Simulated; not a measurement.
## Cr chain started as a zigzag under tension and compression

Aim: how do moment and conductance of the Cr chain started as a zigzag follow its length?

Program: an electronic-structure code. Level of theory: DFT PBE, plane waves, PAW; relaxation of a chain's period, in the first sound run; inputs show where later runs differ. Results are calculated unless marked as measured.

Most raw output is cut from this account.

In doubt: warnings of the run leave room for a lower electronic state, so energies may not be the lowest and differences between runs may mislead.

## Step 1: Set-up

The cell holds 2 atoms: 2 Cr. Cell: a = 9.000 Å, b = 7.500 Å, c = 4.664 Å, α = 90.0°, β = 90.0°, γ = 90.0°. Vacuum lies along a and b. The structure's axis is c.

## Step 2: Relaxing the period

Band widths follow the bond lengths, so the chain is relaxed first. The atoms and the third cell vector are free; the box across stays fixed as vacuum. Moments are seeded so that a magnetic state can form if it lies lower. A Fermi-Dirac smearing is set since the result may be a metal. The pressure printed is a third of the stress's trace over the whole box, vacuum included; only the stress along the axis is relaxed.

Input file input.yaml:

```yaml
crystal:
  lattice:
    - [9.0, 0.0, 0.0]
    - [0.0, 7.5, 0.0]
    - [0.0, 0.0, 4.6637291855]
  atoms:
    - { symbol: Cr, position: [0.431118089, 0.5, 0.0], spin: 5.0 }
    - { symbol: Cr, position: [0.568881911, 0.5, 0.5], spin: 5.0 }
magnetization:
  spin_polarized: true
kpoints:
  mp_grid: { grid: [1, 1, 18] }
scf:
  occupations: { method: fermi_dirac, width: 0.05 }
hamiltonian:
  xc: pbe
relax:
  cell: { fix: [a, b, alpha, beta, gamma] }
  max_steps: 60
```

Launch:

```sh
$ dft run input.yaml --threads 4 --pin off --max-ram 8192MiB --backend cpu --events-out ev --progress --plain --runs-dir out
```

Elapsed: 24 s, on 4 threads of Arm Neoverse V2, shared host; peak memory 0.66 GiB.

The steps of the relaxation:

```
step  energy less that of the first step (eV)  largest force component (eV/Å)  pressure (GPa)  volume (Å³)
   1                                   0.0000                          0.3310            0.43       314.80
   2                                  -0.0598                          0.0038            0.08       323.60
   3                                  -0.0813                          0.1049           -0.03       332.03
   4                                  -0.1132                          0.0676           -0.07       345.09
   5                                  -0.1173                          0.0667           -0.02       350.97
   6                                  -0.1195                          0.0030           -0.08       351.25
  7*                                  -0.1291                          0.0041           -0.02       351.25
   8                                  -0.1316                          0.0058           -0.05       355.77
   9                                  -0.1318                          0.0006           -0.07       357.28
 10*                                  -0.1320                          0.0006           -0.07       357.28
```

Relaxation steps marked * repeat the geometry before them on a plane-wave basis chosen anew for their cell, so energy and pressure can jump there.

Forces are held to the 8 operations that the run works with; a distortion that breaks them can't arise in this run.

```
cell as run  before  after   change
      c (Å)   4.664  5.293  +13.5 %
```

The atoms that moved most (Å, along periodic axes as changes of fractional coordinates times the final cell, across vacuum about the mean position):

```
atom      dx     dy     dz  length
 Cr1   0.201  0.000  0.000   0.201
 Cr2  -0.201  0.000  0.000   0.201
```

The relaxed structure:

```xyz
2
Lattice="9.0000 0.0000 0.0000 0.0000 7.5000 0.0000 0.0000 0.0000 5.2930" Properties=species:S:1:pos:R:3
Cr    4.0811    3.7500    0.0000
Cr    4.9189    3.7500    2.6465
```

Numbers from this step:

```
energy at zero smearing    : -6748.6831 eV
total moment               : 10.13 μB
absolute moment            : 10.13 μB
cell length along the wire : 5.293 Å
```

Site moment by atom:

```
atom  site moment (μB)
 Cr1              4.19
 Cr2              4.19
```

The cell's length comes to 5.293 Å with an absolute moment of 10.13 μB a cell. That is +13 % against the start, more than a small adjustment.

## Step 3: At a strained period, period over the relaxed period 0.88, k-mesh 1×1×18

This step: DFT PBE, plane waves, PAW; relaxation at a fixed period.

The period is set to 0.88 times the relaxed one and the atoms relax within it: the two rows can move towards or away from each other, so bond angles take up part of the strain.

input.yaml, the sections that differ from step 2:

```yaml
crystal:
  lattice:
    - [9.0, 0.0, 0.0]
    - [0.0, 7.5, 0.0]
    - [0.0, 0.0, 4.6578547783]
  atoms:
    - { symbol: Cr, position: [0.45345501, 0.5, 0.0], spin: 4.19 }
    - { symbol: Cr, position: [0.54654499, 0.5, 0.5], spin: 4.19 }
relax:
  max_steps: 40
# magnetization, kpoints, scf, hamiltonian: as in step 2
```

The job ended after 9.2 s (4 threads; peak memory 0.61 GiB; 34 s of CPU time).

Step by step:

```
step  energy less that of the first step (eV)  largest force component (eV/Å)
   1                                   0.0000                          0.9586
   2                                  -0.2502                          0.4143
   3                                  -0.3020                          0.0810
   4                                  -0.3041                          0.0219
   5                                  -0.3043                          0.0011
```

Forces are held to the 8 operations that the run works with; a distortion that breaks them can't arise in this run.

The atoms that moved most (Å):

```
atom      dx     dy     dz  length
 Cr1  -0.311  0.000  0.000   0.311
 Cr2   0.311  0.000  0.000   0.311
```

The relaxed structure:

```
Cr
1.0
     9.00000    0.00000    0.00000
     0.00000    7.50000    0.00000
     0.00000    0.00000    4.65785
Cr
2
Direct
  0.41891 0.50000 0.00000
  0.58109 0.50000 0.50000
```

This step gave:

- energy at zero smearing: -6748.5882 eV
- total moment: 10.07 μB
- absolute moment: 10.07 μB

The relaxation ends 152 meV an atom lower, with a largest force component of 0.0011 eV/Å.

## Step 4: At a set period, period over the relaxed period 0.88, k-mesh 1×1×18

This step: DFT PBE, plane waves, PAW; channels and complex bands of a perfect chain.

The period is set to 0.88 times the relaxed one: the two rows can move towards or away from each other, so bond angles take up part of the strain.

input.yaml, the sections that differ from step 3:

```yaml
crystal:
  lattice:
    - [9.0, 0.0, 0.0]
    - [0.0, 7.5, 0.0]
    - [0.0, 0.0, 4.6578547783]
  atoms:
    - { symbol: Cr, position: [0.4189134763, 0.5, 0.0], spin: 4.21 }
    - { symbol: Cr, position: [0.5810865237, 0.5, 0.5], spin: 4.21 }
output:
  transmission:
    e_range: [-2, 2]
    de: 0.035
    kmesh: [1, 1]
    reduced_basis: true
    leads: [[0, 0]]
  stress: true
# magnetization, kpoints, scf, hamiltonian: as in step 3
# relax: removed
```

The job ended after 52 s (4 threads; peak memory 0.69 GiB).

Numbers from this step:

```
channels at the energy nearest the Fermi level, spin up   : 1
channels at the energy nearest the Fermi level, spin down : 1
conductance of the lead as this run defines it            : 1.000 G₀
band gap                                                  : 0 eV
```

Table of open channels of the lead by energy, zero at the Fermi level:

```
energy (eV)  spin up  spin down
      -2.00        1          0
      -1.90        1          0
      -1.79        1          0
      -1.69        1          1
      -1.58        1          1
      -1.48        2          1
      -1.37        4          1
      -1.23        1          1
      -1.12        0          1
      -1.02        2          1
      -0.92        3          1
      -0.81        3          1
      -0.70        3          1
      -0.60        1          1
      -0.49        2          1
      -0.39        2          1
      -0.28        1          1
      -0.18        1          1
      -0.07        1          1
      -0.01        1          1
       0.07        1          1
       0.17        1          1
       0.28        2          1
       0.38        2          1
       0.48        2          1
       0.59        2          1
       0.69        2          1
       0.80        0          1
       0.91        0          1
       1.01        0          2
       1.11        0          0
       1.22        3          0
       1.36        3          2
       1.47        3          2
       1.57        3          2
       1.68        3          2
       1.78        3          3
       1.89        3          2
       1.99        3          3
```

At the computed energy nearest the Fermi level there are 1 spin-up and 1 spin-down channels, and the thermal average gives 1.00 G₀.

## Step 5: Strain along the wire, period over the relaxed period 0.92, k-mesh 1×1×17

This step: DFT PBE, plane waves, PAW; relaxation at a fixed period.

The period is set to 0.92 times the relaxed one and the atoms relax within it: the two rows can move towards or away from each other, so bond angles take up part of the strain.

The cell differs from the one that the last finished run ended in (c 4.658 → 4.870 Å).

input.yaml, the sections that differ from step 4:

```yaml
crystal:
  lattice:
    - [9.0, 0.0, 0.0]
    - [0.0, 7.5, 0.0]
    - [0.0, 0.0, 4.86957545]
  atoms:
    - { symbol: Cr, position: [0.45345501, 0.5, 0.0], spin: 4.19 }
    - { symbol: Cr, position: [0.54654499, 0.5, 0.5], spin: 4.19 }
kpoints:
  mp_grid: { grid: [1, 1, 17] }
relax:
  max_steps: 40
# magnetization, scf, hamiltonian: as in step 4
# output: removed
```

Wall time 6.7 s (4 threads); peak memory 0.61 GiB; 25 s of CPU time.

Step by step:

```
step  energy less that of the first step (eV)  largest force component (eV/Å)
   1                                   0.0000                          0.5155
   2                                  -0.0989                          0.1001
   3                                  -0.1026                          0.0050
   4                                  -0.1026                          0.0050
```

Forces are held to the 8 operations that the run works with; a distortion that breaks them can't arise in this run.

The atoms that moved most (Å):

```
atom      dx     dy     dz  length
 Cr1  -0.192  0.000  0.000   0.192
 Cr2   0.192  0.000  0.000   0.192
```

The relaxed structure:

```xyz
2
Lattice="9.0000 0.0000 0.0000 0.0000 7.5000 0.0000 0.0000 0.0000 4.8696" Properties=species:S:1:pos:R:3
Cr    3.8891    3.7500    0.0000
Cr    5.1109    3.7500    2.4348
```

The relaxation ends 51 meV an atom lower, with a largest force component of 0.0050 eV/Å.

## Step 6: At a set period, period over the relaxed period 0.92, k-mesh 1×1×17

This step: DFT PBE, plane waves, PAW; channels and complex bands of a perfect chain.

The period is set to 0.92 times the relaxed one: the two rows can move towards or away from each other, so bond angles take up part of the strain.

input.yaml, the sections that differ from step 5:

```yaml
crystal:
  lattice:
    - [9.0, 0.0, 0.0]
    - [0.0, 7.5, 0.0]
    - [0.0, 0.0, 4.86957545]
  atoms:
    - { symbol: Cr, position: [0.4321185382, 0.5, 0.0], spin: 4.16 }
    - { symbol: Cr, position: [0.5678814618, 0.5, 0.5], spin: 4.16 }
output:
  transmission:
    e_range: [-2, 2]
    de: 0.035
    kmesh: [1, 1]
    reduced_basis: true
    leads: [[0, 0]]
  stress: true
# magnetization, kpoints, scf, hamiltonian: as in step 5
# relax: removed
```

The job ended after 49 s (4 threads; peak memory 0.67 GiB).

At the computed energy nearest the Fermi level there are 1 spin-up and 1 spin-down channels, and the thermal average gives 1.00 G₀.

## Step 7: At a strained period, period over the relaxed period 0.96, k-mesh 1×1×16

This step: DFT PBE, plane waves, PAW; relaxation at a fixed period.

The period is set to 0.96 times the relaxed one and the atoms relax within it: the two rows can move towards or away from each other, so bond angles take up part of the strain.

The cell differs from the one that the last finished run ended in (c 4.870 → 5.081 Å).

input.yaml, the sections that differ from step 6:

```yaml
crystal:
  lattice:
    - [9.0, 0.0, 0.0]
    - [0.0, 7.5, 0.0]
    - [0.0, 0.0, 5.0812961218]
  atoms:
    - { symbol: Cr, position: [0.45345501, 0.5, 0.0], spin: 4.19 }
    - { symbol: Cr, position: [0.54654499, 0.5, 0.5], spin: 4.19 }
kpoints:
  mp_grid: { grid: [1, 1, 16] }
relax:
  max_steps: 40
# magnetization, scf, hamiltonian: as in step 6
# output: removed
```

Wall time 5.8 s (4 threads); peak memory 0.62 GiB.

Relaxation path:

```
step  energy less that of the first step (eV)  largest force component (eV/Å)
   1                                   0.0000                          0.2074
   2                                  -0.0188                          0.0374
   3                                  -0.0194                          0.0004
```

Forces are held to the 8 operations that the run works with; a distortion that breaks them can't arise in this run.

The atoms that moved most (Å):

```
atom      dx     dy     dz  length
 Cr1  -0.091  0.000  0.000   0.091
 Cr2   0.091  0.000  0.000   0.091
```

The relaxed structure:

```xyz
2
Lattice="9.0000 0.0000 0.0000 0.0000 7.5000 0.0000 0.0000 0.0000 5.0813" Properties=species:S:1:pos:R:3
Cr    3.9904    3.7500    0.0000
Cr    5.0096    3.7500    2.5406
```

The relaxation ends 9.7 meV an atom lower, with a largest force component of 3.6e-4 eV/Å.

## Step 8: The chain at a fixed length, period over the relaxed period 0.96, k-mesh 1×1×16

This step: DFT PBE, plane waves, PAW; channels and complex bands of a perfect chain.

The period is set to 0.96 times the relaxed one: the two rows can move towards or away from each other, so bond angles take up part of the strain.

input.yaml, the sections that differ from step 7:

```yaml
crystal:
  lattice:
    - [9.0, 0.0, 0.0]
    - [0.0, 7.5, 0.0]
    - [0.0, 0.0, 5.0812961218]
  atoms:
    - { symbol: Cr, position: [0.4433762241, 0.5, 0.0], spin: 4.17 }
    - { symbol: Cr, position: [0.5566237759, 0.5, 0.5], spin: 4.17 }
output:
  transmission:
    e_range: [-2, 2]
    de: 0.035
    kmesh: [1, 1]
    reduced_basis: true
    leads: [[0, 0]]
  stress: true
# magnetization, kpoints, scf, hamiltonian: as in step 7
# relax: removed
```

The job ended after 50 s (4 threads; peak memory 0.7 GiB; 3 min of CPU time).

At the computed energy nearest the Fermi level there are 1 spin-up and 1 spin-down channels, and the thermal average gives 1.00 G₀.

## Step 9: At a strained period, period over the relaxed period 1, k-mesh 1×1×16

This step: DFT PBE, plane waves, PAW; relaxation at a fixed period.

The period is set to 1.0 times the relaxed one and the atoms relax within it, as the point of reference.

input.yaml, the sections that differ from step 8:

```yaml
crystal:
  lattice:
    - [9.0, 0.0, 0.0]
    - [0.0, 7.5, 0.0]
    - [0.0, 0.0, 5.2930167935]
  atoms:
    - { symbol: Cr, position: [0.45345501, 0.5, 0.0], spin: 4.19 }
    - { symbol: Cr, position: [0.54654499, 0.5, 0.5], spin: 4.19 }
relax:
  max_steps: 40
# magnetization, kpoints, scf, hamiltonian: as in step 8
# output: removed
```

The job ended after 3.5 s (4 threads; peak memory 0.64 GiB; 13 s of CPU time).

No atom moved by 0.005 Å in the relaxation.

## Step 10: The chain at a fixed length, period over the relaxed period 1, k-mesh 1×1×16

This step: DFT PBE, plane waves, PAW; channels and complex bands of a perfect chain.

The period is set to 1.0 times the relaxed one, as the point of reference.

input.yaml, the sections that differ from step 9:

```yaml
crystal:
  lattice:
    - [9.0, 0.0, 0.0]
    - [0.0, 7.5, 0.0]
    - [0.0, 0.0, 5.2930167935]
  atoms:
    - { symbol: Cr, position: [0.45345501, 0.5, 0.0], spin: 4.2 }
    - { symbol: Cr, position: [0.54654499, 0.5, 0.5], spin: 4.2 }
output:
  transmission:
    e_range: [-2, 2]
    de: 0.035
    kmesh: [1, 1]
    reduced_basis: true
    leads: [[0, 0]]
  stress: true
# magnetization, kpoints, scf, hamiltonian: as in step 9
# relax: removed
```

Run time: 45 s. Hardware: 4 threads; peak memory 0.66 GiB; 2.6 min of CPU time.

Table of open channels of the lead by energy, zero at the Fermi level:

```
energy (eV)  spin up  spin down
     -2.000        1          0
     -1.895        1          0
     -1.790        1          0
     -1.685        1          0
     -1.615        1          0
     -1.510        1          0
     -1.405        2          0
     -1.300        4          1
     -1.195        4          1
     -1.090        4          1
     -0.985        4          1
     -0.915        4          1
     -0.810        5          1
     -0.705        6          1
     -0.600        3          1
     -0.495        3          1
     -0.390        2          1
     -0.285        2          1
     -0.215        2          1
     -0.110        2          1
     -0.005        1          1
      0.100        1          1
      0.205        1          1
      0.310        1          1
      0.415        1          1
      0.485        1          1
      0.590        1          1
      0.695        1          1
      0.800        1          1
      0.905        1          1
      1.010        2          1
      1.115        2          1
      1.185        0          1
      1.290        0          1
      1.395        0          1
      1.500        2          1
      1.605        3          1
      1.710        3          3
      1.815        3          3
      1.885        3          3
```

At the computed energy nearest the Fermi level there are 1 spin-up and 1 spin-down channels, and the thermal average gives 1.06 G₀.

For the conductance of the lead as this run defines it, step 8 gave 1.00 G₀; this run, with other starting moments and period over the relaxed period 1, gives 1.06 G₀ (+6 %).

## Step 11: Strain along the wire, period over the relaxed period 1.04, k-mesh 1×1×15

This step: DFT PBE, plane waves, PAW; relaxation at a fixed period.

The period is set to 1.04 times the relaxed one and the atoms relax within it: the two rows can move towards or away from each other, so bond angles take up part of the strain.

The cell differs from the one that the last finished run ended in (c 5.293 → 5.505 Å).

input.yaml, the sections that differ from step 10:

```yaml
crystal:
  lattice:
    - [9.0, 0.0, 0.0]
    - [0.0, 7.5, 0.0]
    - [0.0, 0.0, 5.5047374653]
  atoms:
    - { symbol: Cr, position: [0.45345501, 0.5, 0.0], spin: 4.19 }
    - { symbol: Cr, position: [0.54654499, 0.5, 0.5], spin: 4.19 }
kpoints:
  mp_grid: { grid: [1, 1, 15] }
relax:
  max_steps: 40
# magnetization, scf, hamiltonian: as in step 10
# output: removed
```

Wall time 6.8 s (4 threads); peak memory 0.64 GiB.

The relaxation ends 5.4 meV an atom lower, with a largest force component of 0.0068 eV/Å.

## Step 12: The chain at a fixed length, period over the relaxed period 1.04, k-mesh 1×1×15

This step: DFT PBE, plane waves, PAW; channels and complex bands of a perfect chain.

The period is set to 1.04 times the relaxed one: the two rows can move towards or away from each other, so bond angles take up part of the strain.

input.yaml, the sections that differ from step 11:

```yaml
crystal:
  lattice:
    - [9.0, 0.0, 0.0]
    - [0.0, 7.5, 0.0]
    - [0.0, 0.0, 5.5047374653]
  atoms:
    - { symbol: Cr, position: [0.4621934864, 0.5, 0.0], spin: 4.25 }
    - { symbol: Cr, position: [0.5378065136, 0.5, 0.5], spin: 4.25 }
output:
  transmission:
    e_range: [-2, 2]
    de: 0.035
    kmesh: [1, 1]
    reduced_basis: true
    leads: [[0, 0]]
  stress: true
# magnetization, kpoints, scf, hamiltonian: as in step 11
# relax: removed
```

Elapsed: 43 s, on 4 threads; peak memory 0.65 GiB; 2.5 min of CPU time.

At the computed energy nearest the Fermi level there are 1 spin-up and 1 spin-down channels, and the thermal average gives 1.22 G₀. The change of length costs 0.019 eV a cell and leaves an absolute moment of 10.21 μB a cell.

[end of part 1 of 2]

[Logs are printed without paths, hosts, clocks, repeated set-up lines and the standing remarks that a program may print on its own settings, such as how far it seeks lower states.]

[Hosts, paths, dates, database ids (printed as entryN), source tags and the programs' standing remarks are cut or masked in the printed files.]
